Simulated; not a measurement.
# WO2 monolayer (1T): optical mode 1 Eu against strain, fitted and tested on a withheld row

System: WO2 monolayer (1T), 1 W and 2 O in the cell. From the study “WO2 monolayer (1T): modes against biaxial strain in the plane of the sheet”.

Method: DFT LDA, scalar-relativistic, plane waves, PAW; PAW set soft_1. Settings shared by all rows: cutoff 420 eV. These are harmonic frequencies at zero temperature: anharmonic shifts, linewidths and thermal expansion are left out. Spin-orbit coupling is left out, which can matter for the heavy elements here. The starting cell was built on a prototype and not taken from a measurement. The PAW files were made for PBE; the program adapts parts of them to the functional of the run, but their partial waves stay those of PBE, an approximation that was not tested in this session. Only the zone centre was solved, so an instability at another wavevector cannot show here.

Optical modes are counted from below at rest and tracked from member to member by their patterns, and modes that stay within 0.3 cm⁻¹ of each other stand once; labels, where given, are those at rest; the cell is clamped and the atoms are relaxed; all runs use 18×18×1 k points and Methfessel-Paxton smearing of 0.2 eV.

The table, with one value held back:

```csv
strain (%),optical mode 1 Eu (cm⁻¹)
-3,365.34
-2,?
-1,360.33
0,354.88
1,347.37
2,337.47
3,324.77
4,308.86
5,289.82
```

**Question.** Fit the rows given and predict the optical mode 1 Eu at strain = -2 %.

**Law.** A mode that keeps its pattern shifts smoothly with strain, linearly at first; a cubic holds the slope and its change. In symbols, ω = c0 + c1 x + c2 x² + c3 x³, x in %, with optical mode 1 Eu in cm⁻¹.

**Fit.** Least squares on 8 rows gives c0 = 354.941, c1 = -6.3602, c2 = -1.1018 and c3 = -0.04626.

```csv
strain (%),computed,fit,computed − fit
-3,365.34,365.354,-0.014
-1,360.33,360.246,0.084
0,354.88,354.941,-0.061
1,347.37,347.433,-0.063
2,337.47,337.443,0.027
3,324.77,324.695,0.075
4,308.86,308.911,-0.051
5,289.82,289.812,0.008
```

At zero strain the mode shifts by -6.36 cm⁻¹, or -1.79 %, for each percent of strain.

**Prediction.** At strain = -2 % the law predicts 363.624 cm⁻¹. The computed value is 363.91 cm⁻¹, 0.286 above the prediction (0.1 % of it). The row lies between fitted rows, so this is an interpolation. The miss is 5.2 times the rms residual of the fit, 0.055.

Measured cost of this study's runs, whether or not they are used above (LDA, WO2, 3 atoms, cutoff 420 eV), all on 4 threads of AMD EPYC 9R45 (Zen 5), shared host:

| run | k-mesh | runs | wall time |
| --- | --- | --- | --- |
| cell relaxation | 9×9×1 | 1 | 2.3 s |
| cell relaxation | 18×18×1 | 2 | 2.7 to 3.5 s each |
| DFPT phonons | 18×18×1 | 9 | 18 to 22 s each |
| relaxation of atoms | 18×18×1 | 8 | 2.7 to 3.5 s each |

[Logs are printed without paths, hosts, clocks, repeated set-up lines and the standing remarks that a program may print on its own settings, such as how far it seeks lower states.]

[Hosts, paths, dates, database ids (printed as entryN), source tags and the programs' standing remarks are cut or masked in the printed files.]
